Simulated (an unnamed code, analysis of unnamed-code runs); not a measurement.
# A hop of Br in CsLiBr2 (P4/nmm), charge 0

Aim: the barrier of one jump in CsLiBr2 (P4/nmm) at charge 0: V_Br hop (4.2 Å). The model is a cell of 64 host atoms with 1 Br taken out; Br is the atom that moves.

Main program and level: unnamed code; plane-wave PAW DFT, PBEsol; nudged elastic band between two relaxed defect structures.

This is a report of a sequence of runs, with most program output left out.

**1. The starting structure**

The cell holds 63 atoms: 16 Cs, 16 Li and 31 Br. Cell: a = 14.446 Å, b = 14.446 Å, c = 9.811 Å, α = 90.0°, β = 90.0°, γ = 90.0°. It derives from CsLiBr2 (space group P4/nmm). Nearest the centre at fractional (0.312, 0.438, 0.833): Li8 at 1.52 Å, Br31 at 2.08 Å, Cs19 at 3.14 Å, Cs3 at 3.14 Å, Br13 at 3.29 Å, Br60 at 3.29 Å, Li5 at 3.77 Å, Li21 at 3.77 Å.

The cell's shortest repeat is 9.8 Å.

**2. Relaxation of the start point, charge 0**

A barrier is counted from a minimum, so both ends are relaxed first. Small random displacements break the symmetry of the ideal sites, so that the defect can distort if it gains by it. The cell holds an odd number of electrons, so the run is spin-polarised with the moment held at 1 μB.

Contents of q0_M1.start/input.yaml:

```yaml
crystal:
  lattice:
    - [10.21487051, 10.21487051, 0.0]
    - [-10.21487051, 10.21487051, 0.0]
    - [0.0, 0.0, 9.8110832]
  atoms:
    - { symbol: Cs, position: [0.125, 0.125, 0.2995137] }
    - { symbol: Cs, position: [0.375, 0.375, 0.2995137] }
    - { symbol: Cs, position: [0.125, 0.375, 0.7004863] }
    - { symbol: Cs, position: [0.375, 0.125, 0.7004863] }
    - { symbol: Li, position: [0.125, 0.375, 0.08388538] }
    - { symbol: Li, position: [0.375, 0.125, 0.08388538] }
    - { symbol: Li, position: [0.125, 0.125, 0.91611462] }
    - { symbol: Li, position: [0.375, 0.375, 0.91611462] }
[... 51 atom lines left out ...]
    - { symbol: Br, position: [0.5, 0.5, 0.0] }
    - { symbol: Br, position: [0.75, 0.75, 0.0] }
    - { symbol: Br, position: [0.5, 0.75, 0.0] }
    - { symbol: Br, position: [0.75, 0.5, 0.0] }
basis:
  ecutwfc: 420
  xc_grid: 2
hamiltonian:
  xc: pbesol
kpoints:
  mp_grid: { grid: [1, 1, 1], shift: [0.25, 0.25, 0.25] }
magnetization:
  spin_polarized: true
  initial_magnetization: 1
  spin_locking: { lock_magnetization: hard }
scf:
  occupations: { method: fixed }
  max_iter: 100
output:
  forces: true
relax:
  f_tol: 0.02
  max_steps: 70
  random_displacement: { amplitude: 0.03, seed: 7280 }
```

The run is started by

```sh
$ dft run input.yaml --threads 32 --pin off --max-ram 84787MiB --backend cuda --events-out ev --progress --plain --runs-dir out --max-vram 78GiB
```

The job ended after 4 s (1 × NVIDIA GB200 with 32 threads of Arm Neoverse V2, shared host; peak memory 1.6 GiB; 13 s of CPU time).

Relaxation path:

```
step  energy less that of the first step (eV)  largest force component (eV/Å)
   1                                   0.0000                          0.1405
   2                                  -0.0359                          0.1303
   3                                  -0.0580                          0.0070
   4                                  -0.0580                          0.0070
```

The atoms that moved most (Å, from the sites as typed, ahead of the random displacement, the mean shift of all atoms taken out):

```
atom      dx      dy      dz  length
 Li8  -0.004   0.000  -0.060   0.061
 Cs3  -0.012  -0.011  -0.002   0.017
Br46  -0.008  -0.002  -0.014   0.016
Br13  -0.005   0.005  -0.014   0.015
Cs19  -0.009   0.010   0.005   0.014
Br42  -0.006  -0.008   0.008   0.013
Br63  -0.002  -0.008   0.010   0.013
Li36  -0.005  -0.009   0.006   0.012
```

Neighbours of Br31 at the end:

```
atom  distance (Å)
Li22         2.678
 Li5         2.682
Li21         2.688
 Li8         2.697
Br13         3.604
Br60         3.604
Br29         3.614
Br28         3.616
```

This step gave:

```yaml
free_energy: -177555.0102 eV
total_moment: 1 μB
integral_of_the_absolute_spin_density: 1.013 μB
spin_contamination: 5.88e-4
r_m_s_move_of_the_farther_half_of_the_atoms: 0.005996 Å
largest_move_from_the_ideal_geometry_of_this_structure_a_common_shift_of_the_far_atoms_taken_out: 0.06233 Å
```

The relaxation gained 0.058 eV and ended with a largest force component of 0.0070 eV/Å.

**3. Relaxation of the end point, charge 0**

The end point is relaxed in the same cell and settings, so that the two energies compare. Atoms more than 3.2 Å from the middle of the hop start where the first relaxation left them, the nearer ones on or close to their ideal places, with small random displacements.

Contents of q0_M1.end/input.yaml:

```yaml
crystal:
  lattice:
    - [10.21487051, 10.21487051, 0.0]
    - [-10.21487051, 10.21487051, 0.0]
    - [0.0, 0.0, 9.8110832]
  atoms:
    - { symbol: Cs, position: [0.12479336, 0.12499112, 0.29942033] }
    - { symbol: Cs, position: [0.37461752, 0.37529663, 0.29882409] }
    - { symbol: Cs, position: [0.125, 0.375, 0.7004863] }
[... 1 atom line left out ...]
    - { symbol: Li, position: [0.12485517, 0.37515089, 0.08357424] }
[... 2 atom lines left out ...]
    - { symbol: Li, position: [0.375, 0.375, 0.91611462] }
[... 4 atom lines left out ...]
    - { symbol: Br, position: [0.24986823, 0.25051308, -0.00157518] }
[... 5 atom lines left out ...]
    - { symbol: Cs, position: [0.375, 0.625, 0.7004863] }
[... 1 atom line left out ...]
    - { symbol: Li, position: [0.37497859, 0.62504799, 0.0841415] }
    - { symbol: Li, position: [0.12506481, 0.62481811, 0.91608159] }
[... 1 atom line left out ...]
    - { symbol: Br, position: [0.12492066, 0.62494276, 0.66379345] }
[... 6 atom lines left out ...]
    - { symbol: Br, position: [0.375, 0.375, -0.334079] }
[... 14 atom lines left out ...]
    - { symbol: Br, position: [0.49936211, 0.25033879, -0.00160123] }
[... 13 atom lines left out ...]
    - { symbol: Br, position: [0.49935565, 0.49991235, -0.00066413] }
[... 2 atom lines left out ...]
    - { symbol: Br, position: [0.74942909, 0.49974876, 0.00084679] }
basis:
  ecutwfc: 420
  xc_grid: 2
hamiltonian:
  xc: pbesol
kpoints:
  mp_grid: { grid: [1, 1, 1], shift: [0.25, 0.25, 0.25] }
magnetization:
  spin_polarized: true
  initial_magnetization: 1
  spin_locking: { lock_magnetization: hard }
scf:
  occupations: { method: fixed }
  max_iter: 100
output:
  forces: true
relax:
  f_tol: 0.02
  max_steps: 70
  random_displacement: { amplitude: 0.01, seed: 7280 }
```

It took 5.3 s on 1 × NVIDIA GB200 with 32 threads; peak memory 1.6 GiB.

Step by step:

```
step  energy less that of the first step (eV)  largest force component (eV/Å)
   1                                   0.0000                          0.1600
   2                                  -0.0297                          0.0580
   3                                  -0.0342                          0.0193
   4                                  -0.0361                          0.0103
```

The atoms that moved most (Å, from the sites as typed, ahead of the random displacement):

```
atom      dx      dy      dz  length
Br29   0.056  -0.057   0.003   0.080
Br60  -0.056  -0.055   0.008   0.079
Br28   0.054   0.055  -0.002   0.077
Br13  -0.055   0.051   0.012   0.075
 Cs3  -0.004  -0.015  -0.034   0.038
 Cs2   0.012   0.002   0.031   0.034
Li22   0.030   0.001   0.002   0.030
Cs16  -0.010   0.001   0.028   0.030
```

Neighbours of Br31 at the end:

```
atom  distance (Å)
 Li8         2.469
 Cs2         3.551
Cs19         3.627
 Cs4         3.628
Cs34         3.628
 Cs3         3.630
Br13         4.133
Br60         4.135
Br46         4.167
```

Read from the output:

```
free energy                                                                                       : -177555.0668 eV
total moment                                                                                      : 1 μB
integral of the absolute spin density                                                             : 1.023 μB
spin contamination                                                                                : 0.001240
r.m.s. move of the farther half of the atoms                                                      : 0.006697 Å
largest move from the ideal geometry of this structure, a common shift of the far atoms taken out : 0.08928 Å
```

The relaxation gained 0.036 eV and ended with a largest force component of 0.010 eV/Å. The end lies 0.057 eV below the start.

**4. Nudged elastic band, charge 0**

5 movable images are laid between the ends on a pair-potential path, which keeps atoms from colliding in the first guess. Each image feels the true force across the path and a spring force along it. The highest image is set to climb to the top of the path.

This step: plane-wave PAW DFT, PBEsol; nudged elastic band between two relaxed defect structures.

Contents of q0_M1.neb/input.yaml:

```yaml
crystal:
  lattice:
    - [10.21487051, 10.21487051, 0.0]
    - [-10.21487051, 10.21487051, 0.0]
    - [0.0, 0.0, 9.8110832]
  atoms:
    - { symbol: Cs, position: [0.12509521, 0.12498613, 0.29962942] }
    - { symbol: Cs, position: [0.37491937, 0.37529164, 0.29903318] }
    - { symbol: Cs, position: [0.12404945, 0.37508625, 0.70033526] }
    - { symbol: Cs, position: [0.37499721, 0.12447231, 0.70073548] }
    - { symbol: Li, position: [0.12515703, 0.3751459, 0.08378333] }
    - { symbol: Li, position: [0.37480609, 0.12538752, 0.08385021] }
    - { symbol: Li, position: [0.12508926, 0.12524164, 0.91595247] }
    - { symbol: Li, position: [0.37498284, 0.37520592, 0.90998095] }
    - { symbol: Br, position: [0.12502543, 0.12510274, 0.66365752] }
    - { symbol: Br, position: [0.1250966, 0.37498779, 0.33628213] }
    - { symbol: Br, position: [0.37504781, 0.1255561, 0.33636037] }
    - { symbol: Br, position: [0.00032419, -3.156e-05, 1.305e-05] }
    - { symbol: Br, position: [0.25017008, 0.25050809, -0.00136609] }
    - { symbol: Br, position: [5.189e-05, 0.25019008, -0.00020542] }
    - { symbol: Br, position: [0.25033392, 0.00021057, -0.00047485] }
    - { symbol: Cs, position: [0.12515457, 0.62507932, 0.299926] }
    - { symbol: Cs, position: [0.37568447, 0.87517708, 0.29945789] }
    - { symbol: Cs, position: [0.12532893, 0.87494767, 0.70016721] }
    - { symbol: Cs, position: [0.37524495, 0.62596118, 0.70103927] }
    - { symbol: Li, position: [0.12550369, 0.87497406, 0.08378767] }
    - { symbol: Li, position: [0.37528044, 0.62504299, 0.08435059] }
    - { symbol: Li, position: [0.12536666, 0.62481312, 0.91629068] }
    - { symbol: Li, position: [0.3755354, 0.87512312, 0.91602588] }
    - { symbol: Br, position: [0.12522252, 0.62493777, 0.66400254] }
    - { symbol: Br, position: [0.37554547, 0.87518623, 0.66366483] }
    - { symbol: Br, position: [0.12567317, 0.87511992, 0.33604286] }
    - { symbol: Br, position: [0.37527452, 0.62497204, 0.33687439] }
    - { symbol: Br, position: [-0.00012709, 0.49999653, -0.00014879] }
    - { symbol: Br, position: [0.25055815, 0.75011143, -0.00029507] }
    - { symbol: Br, position: [0.00056506, 0.7500127, 0.00038501] }
    - { symbol: Br, position: [0.25015211, 0.49995789, -0.00042076] }
    - { symbol: Cs, position: [0.62522395, 0.12501921, 0.29998671] }
    - { symbol: Cs, position: [0.87476834, 0.37496478, 0.29973886] }
    - { symbol: Cs, position: [0.62569359, 0.37488678, 0.70129498] }
    - { symbol: Cs, position: [0.87502891, 0.12469023, 0.70027391] }
    - { symbol: Li, position: [0.62452809, 0.37483223, 0.08450802] }
    - { symbol: Li, position: [0.87539436, 0.12503422, 0.08389274] }
    - { symbol: Li, position: [0.62504135, 0.12505781, 0.91629167] }
    - { symbol: Li, position: [0.87473776, 0.37502998, 0.91622462] }
    - { symbol: Br, position: [0.62492244, 0.12495887, 0.6640013] }
    - { symbol: Br, position: [0.87471722, 0.37482475, 0.66382708] }
    - { symbol: Br, position: [0.62450026, 0.37492899, 0.33702447] }
    - { symbol: Br, position: [0.87527084, 0.12494929, 0.33617143] }
    - { symbol: Br, position: [0.50029435, 0.00023915, 0.00060026] }
    - { symbol: Br, position: [0.74988441, 0.24989513, 0.00066318] }
    - { symbol: Br, position: [0.49966396, 0.2503338, -0.00139214] }
    - { symbol: Br, position: [0.75039392, -7.343e-05, -0.00041056] }
    - { symbol: Cs, position: [0.62547378, 0.62513344, 0.30057689] }
    - { symbol: Cs, position: [0.87556507, 0.87496916, 0.29969791] }
    - { symbol: Cs, position: [0.62552403, 0.87497753, 0.70060635] }
    - { symbol: Cs, position: [0.87521941, 0.62487571, 0.70097298] }
    - { symbol: Li, position: [0.625559, 0.87517813, 0.08415917] }
    - { symbol: Li, position: [0.87526596, 0.62493112, 0.08445512] }
    - { symbol: Li, position: [0.62508432, 0.62474964, 0.91682344] }
    - { symbol: Li, position: [0.87537557, 0.87480577, 0.91622166] }
    - { symbol: Br, position: [0.62529505, 0.62484815, 0.66451201] }
    - { symbol: Br, position: [0.87546503, 0.87470093, 0.66391689] }
    - { symbol: Br, position: [0.62580974, 0.87520277, 0.33642425] }
    - { symbol: Br, position: [0.87540934, 0.62495519, 0.33677192] }
    - { symbol: Br, position: [0.49965751, 0.49990736, -0.00045504] }
    - { symbol: Br, position: [0.75052347, 0.74975599, 0.00041579] }
    - { symbol: Br, position: [0.50060379, 0.75010674, 0.00054069] }
    - { symbol: Br, position: [0.74973095, 0.49974377, 0.00105589] }
basis:
  ecutwfc: 420
  xc_grid: 2
hamiltonian:
  xc: pbesol
kpoints:
  mp_grid: { grid: [1, 1, 1], shift: [0.25, 0.25, 0.25] }
magnetization:
  spin_polarized: true
  initial_magnetization: 1
  spin_locking: { lock_magnetization: hard }
scf:
  occupations: { method: fixed }
  max_iter: 100
output:
  forces: true
neb:
  images: 5
  f_tol: 0.04
  climbing: true
  initial_path: idpp
  max_iterations: 45
  order_check: false
  final_atoms:
    - { symbol: Cs, position: [0.1250232, 0.12549123, 0.29989124] }
    - { symbol: Cs, position: [0.37558152, 0.37476943, 0.30224777] }
    - { symbol: Cs, position: [0.12435308, 0.37441145, 0.6972337] }
[... 1 atom line left out ...]
    - { symbol: Li, position: [0.12642555, 0.37663955, 0.083626] }
[... 2 atom lines left out ...]
    - { symbol: Li, position: [0.37368107, 0.37621701, 0.91582664] }
[... 4 atom lines left out ...]
    - { symbol: Br, position: [0.24994144, 0.25566187, -0.00017555] }
[... 5 atom lines left out ...]
    - { symbol: Cs, position: [0.37573129, 0.62549806, 0.69788918] }
[... 1 atom line left out ...]
    - { symbol: Li, position: [0.37396486, 0.62397416, 0.08435725] }
    - { symbol: Li, position: [0.12685859, 0.62339027, 0.91650642] }
[... 1 atom line left out ...]
    - { symbol: Br, position: [0.12553259, 0.62462583, 0.66465743] }
[... 6 atom lines left out ...]
    - { symbol: Br, position: [0.37462365, 0.37546207, -0.33578738] }
[... 14 atom lines left out ...]
    - { symbol: Br, position: [0.50011891, 0.25006225, -0.0008842] }
[... 13 atom lines left out ...]
    - { symbol: Br, position: [0.4942096, 0.49996397, 0.00035012] }
[... 2 atom lines left out ...]
    - { symbol: Br, position: [0.74984273, 0.49989623, 0.00071602] }
```

It took 65 s on 1 × NVIDIA GB200 with 32 threads; peak memory 3.4 GiB; 4.8 min of CPU time.

Images along the path:

```
image  path (Å)  energy (eV)      Br31: x, y, z (Å)
    0     0.000       0.0000  -2.552, 7.662, -0.004
    1     0.956       0.1290  -2.383, 7.662, -0.473
    2     1.913       0.5560  -2.178, 7.660, -1.157
    3     2.869       0.8310  -1.839, 7.663, -1.779
    4     3.994       0.5430  -1.079, 7.664, -2.542
    5     5.120       0.0620  -0.356, 7.664, -3.048
    6     6.245      -0.0570  -0.009, 7.662, -3.294
```

Numbers from this step:

| Item | Value |
| --- | --- |
| free energy | -177554.1788 eV |
| total moment | 1 μB |
| integral of the absolute spin density | 1.030 μB |
| spin contamination | 0.001469 |
| barrier forward | 0.8314 eV |
| barrier backward | 0.8881 eV |
| end less start | -0.05661 eV |
| hop length | 4.159 Å |

Track of the atom that was set to move:

```
image   x (Å)  y (Å)   z (Å)  nearest neighbour  distance (Å)
    0  -2.552  7.662  -0.004                 Li         2.678
    1  -2.383  7.662  -0.473                 Li         2.515
    2  -2.178   7.66  -1.157                 Li         2.383
    3  -1.839  7.663  -1.779                 Li          2.39
    4  -1.079  7.664  -2.542                 Li         2.414
    5  -0.356  7.664  -3.048                 Li          2.47
    6  -0.009  7.662  -3.294                 Li         2.469
```

The band met its tolerance of 0.04 eV/Å after 19 iterations, with image 3 on top (the start counts as 0). Br31, which moves farthest between the ends, has 4 Li at 2.68 Å nearest at the start and 2 Li at 2.39 to 2.58 Å at the top.

**5. Single point at the start point, PBEsol, denser k-mesh**

Three single points on a mesh of more k-points (start, top, end) test the sampling. The start is shown; top and end are run alike.

This step: plane-wave PAW DFT, PBEsol; single point of a defect supercell on a structure of the PBEsol path.

Contents of q0_M1.start.mesh/input.yaml:

```yaml
crystal:
  lattice:
    - [10.21487051, 10.21487051, 0.0]
    - [-10.21487051, 10.21487051, 0.0]
    - [0.0, 0.0, 9.8110832]
  atoms:
    - { symbol: Cs, position: [0.12509521, 0.12498613, 0.29962942] }
    - { symbol: Cs, position: [0.37491937, 0.37529164, 0.29903318] }
    - { symbol: Cs, position: [0.12404945, 0.37508625, 0.70033526] }
[... 1 atom line left out ...]
    - { symbol: Li, position: [0.12515703, 0.3751459, 0.08378333] }
[... 2 atom lines left out ...]
    - { symbol: Li, position: [0.37498284, 0.37520592, 0.90998095] }
[... 4 atom lines left out ...]
    - { symbol: Br, position: [0.25017008, 0.25050809, -0.00136609] }
[... 5 atom lines left out ...]
    - { symbol: Cs, position: [0.37524495, 0.62596118, 0.70103927] }
[... 1 atom line left out ...]
    - { symbol: Li, position: [0.37528044, 0.62504299, 0.08435059] }
    - { symbol: Li, position: [0.12536666, 0.62481312, 0.91629068] }
[... 1 atom line left out ...]
    - { symbol: Br, position: [0.12522252, 0.62493777, 0.66400254] }
[... 6 atom lines left out ...]
    - { symbol: Br, position: [0.25015211, 0.49995789, -0.00042076] }
[... 14 atom lines left out ...]
    - { symbol: Br, position: [0.49966396, 0.2503338, -0.00139214] }
[... 13 atom lines left out ...]
    - { symbol: Br, position: [0.49965751, 0.49990736, -0.00045504] }
[... 2 atom lines left out ...]
    - { symbol: Br, position: [0.74973095, 0.49974377, 0.00105589] }
basis:
  ecutwfc: 420
  xc_grid: 2
hamiltonian:
  xc: pbesol
kpoints:
  mp_grid: { grid: [2, 2, 2], shift: [0.5, 0.5, 0.5] }
magnetization:
  spin_polarized: true
  initial_magnetization: 1
  spin_locking: { lock_magnetization: hard }
scf:
  occupations: { method: fixed }
  max_iter: 100
output:
  forces: true
  eigenvalues: true
checkpoint:
  write: "../q0_M1.start.mesh.run"
  compress: false
  write_wavefunctions: false
  write_every: 100000
```

Wall time 3.3 s (1 × NVIDIA GB200 with 32 threads); peak memory 1.5 GiB.

Numbers from this step:

- free energy: -177555.0102 eV
- total moment: 1 μB
- integral of the absolute spin density: 1.012 μB
- spin contamination: 5.87e-4

**6. Barrier from single points, PBEsol, denser k-mesh**

Analysis of the runs above: barrier from PBEsol single points on the PBEsol path.

It gives:

- barrier forward: 0.8320 eV
- barrier backward: 0.8886 eV
- end less start: -0.05660 eV

This gives 0.832 eV against the band's 0.831 eV (backward 0.889 against 0.888 eV). This mesh holds only the band's own point and its sign variants, so it tests the average over those and no finer sampling.

(Continued in part 2 of 2.)

[Logs are printed without paths, hosts, clocks, repeated set-up lines and the standing remarks that a program may print on its own settings, such as how far it seeks lower states.]

[Hosts, paths, dates, database ids (printed as entryN), source tags and the programs' standing remarks are cut or masked in the printed files.]
